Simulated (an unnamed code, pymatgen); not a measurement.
# Indexing a powder pattern

The list is the powder pattern of one crystalline phase, taken with Cu Kα (mean) X-rays, λ = 1.54184 Å. Its formula is BaTi2Ga2. Its calculated density is 4.87 g/cm³.

Simulated with pymatgen: kinematic powder X-ray diffraction, neutral independent atoms without anomalous dispersion, Lorentz-polarisation factor of an unpolarised beam without monochromator; isotropic B of 0.52 Å² (Ba), 0.85 Å² (Ga) and 0.64 Å² (Ti). Listed are lines of intensity 2 or more between 10° and 95°, the first 28.

| 2θ (°) | I |
| --- | --- |
| 16.355 | 8.3 |
| 20.085 | 34.9 |
| 26.026 | 9.7 |
| 30.879 | 94.6 |
| 30.892 | 100.0 |
| 33.055 | 18.8 |
| 37.137 | 75.5 |
| 40.824 | 2.6 |
| 42.545 | 3.3 |
| 42.577 | 10.2 |
| 45.860 | 5.3 |
| 49.047 | 46.8 |
| 50.555 | 21.4 |
| 53.532 | 23.8 |
| 57.694 | 36.8 |
| 57.754 | 2.1 |
| 60.423 | 4.6 |
| 63.087 | 10.2 |
| 63.095 | 22.9 |
| 64.372 | 9.8 |
| 69.353 | 2.3 |
| 70.686 | 2.3 |
| 75.533 | 11.3 |
| 79.120 | 6.5 |
| 81.385 | 5.6 |
| 82.534 | 4.3 |
| 82.599 | 22.8 |
| 87.305 | 7.5 |

Find the lattice, the cell and the symmetry.

The lines index on tetragonal axes, where 1/d² = (h² + k²)/a² + l²/c². Least squares over the listed lines gives 1/a² = 0.042656 and 1/c² = 0.008510 Å⁻².

```
2θ (°)  1/d² obs  hkl  1/d² calc
16.355   0.03404  002    0.03404
20.085   0.05116  101    0.05117
26.026   0.08531  110    0.08531
30.879   0.11925  103    0.11925
30.892   0.11935  112    0.11935
33.055   0.13617  004    0.13616
37.137   0.17062  200    0.17063
40.824   0.20467  202    0.20467
42.545   0.22148  114    0.22148
42.577   0.22179  211    0.22179
45.860   0.25541  105    0.25541
49.047   0.28988  213    0.28987
50.555   0.30679  204    0.30679
53.532   0.34125  220    0.34125
```

(The table shows the first 14 lines; the rest index alike.) Cell: a = 4.8418 Å, c = 10.8400 Å; volume 254.1 Å³.

All indices obey h+k+l=2n, so the lattice is body-centred (I). The space group sets no further condition on zones or rows. Absences alone leave I4, I-4, I4/m, I422, I4mm, I-4m2, I-42m and I4/mmm; intensities must choose among them.

Z = ρV/(1.6605 M) = 4.87 × 254.1/(1.6605 × 372.51) = 2.00, so Z = 2.

The pattern was computed from this structure, BaTi2Ga2, I4/mmm (no. 139):

| site | atom | x | y | z |
| --- | --- | --- | --- | --- |
| 2a | Ba | 0 | 0 | 0 |
| 4d | Ga | 1/2 | 0 | 1/4 |
| 4e | Ti | 1/2 | 1/2 | 0.1630 |

The structure is made up (other elements in a known structure type) and was relaxed with DFT (PBE) in that symmetry; it need not be stable.

Run times and hardware (BaTi2Ga2), all on 4 threads of Intel Xeon Platinum 8488C (Sapphire Rapids), shared host:

| program | run | level | atoms | k-mesh | cutoff | wall time |
| --- | --- | --- | --- | --- | --- | --- |
| pymatgen | X-ray powder pattern | – | – | – | – | 1.4 s |
| unnamed code | cell relaxation | PBE | 5 | 9×9×9 | 420 eV | 43 s |

[Logs are printed without paths, hosts, clocks, repeated set-up lines and the standing remarks that a program may print on its own settings, such as how far it seeks lower states.]

[A formula made up here can match a known compound.]
